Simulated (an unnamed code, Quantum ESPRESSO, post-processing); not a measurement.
Ballistic transmission: Bi chain with one atom pushed 0.5 Å aside at constant bond length. The cell holds 9 atoms: 9 Bi. Its edges and angles: a = 7.500 Å, b = 7.500 Å, c = 26.013 Å, α = 90.0°, β = 90.0°, γ = 90.0°. Regions: left lead, 4 atoms (4 Bi); channel, 1 atom (1 Bi); right lead, 4 atoms (4 Bi). Vacuum lies along a and b. The structure is stacked along c, and the current runs across the ab planes. The calculation used plane-wave DFT, LDA, PseudoDojo norm-conserving pseudopotentials (and 3 further levels or steps) in Quantum ESPRESSO 7.5, the unnamed code and post-processing, with cutoff 58 Ry, smearing, Marzari-Vanderbilt smearing, smearing width 0.01 Ry, SCF threshold 1.00e-7 Ry, dojo-sr-lda-0.4.1-standard potentials, 1×1×3 k-mesh, mpi ranks 4, pools 1, omp threads 1 in one of its runs. The conductance from T at the Fermi level, a cell (G₀ = 2e²/h) is 3.00 G₀ and the lead channels per spin are 3.00. The the same conductance by the unnamed code is 3.00 G₀. The junction conducts 3.00 G₀ a cell at the Fermi level (LDA, PseudoDojo norm-conserving). At the Fermi level the junction passes 100 % of what the leads offer, nearly all. The geometry is as built, not relaxed, and the leads are short. Spin-orbit coupling is left out; depending on the atoms that carry the levels of interest, it can split and shift them by tenths of an eV to an eV or more.

```
Bi
1.0
     7.50000    0.00000    0.00000
     0.00000    7.50000    0.00000
     0.00000    0.00000   26.01314
Bi
9
Direct
  0.50000 0.50000 0.00000
  0.50000 0.50000 0.11148
  0.50000 0.50000 0.22296
  0.50000 0.50000 0.33445
  0.56667 0.50000 0.44426
  0.50000 0.50000 0.55407
  0.50000 0.50000 0.66555
  0.50000 0.50000 0.77704
  0.50000 0.50000 0.88852
```

Measured cost of this study's runs, whether or not they are used above (LDA, Bi, 9 atoms), on shared hosts:

| program | run | k-mesh | cutoff | hardware | wall time |
| --- | --- | --- | --- | --- | --- |
| unnamed code | SCF and transmission | 1×1×4 | 420 eV | 4 threads of Arm Neoverse V2 | 49 s |

Each time is that of one step. Some steps read the files of earlier runs, which need not all be listed here.

[Logs are printed without paths, hosts, clocks, repeated set-up lines and the standing remarks that a program may print on its own settings, such as how far it seeks lower states.]

[Hosts, paths, dates, database ids (printed as entryN), source tags and the programs' standing remarks are cut or masked in the printed files.]

[Maps of the electrostatic potential energy from the unnamed code leave out the sawtooth potential of an applied field or a dipole correction, so their vacuum need not be flat; planar profiles and work functions include it.]
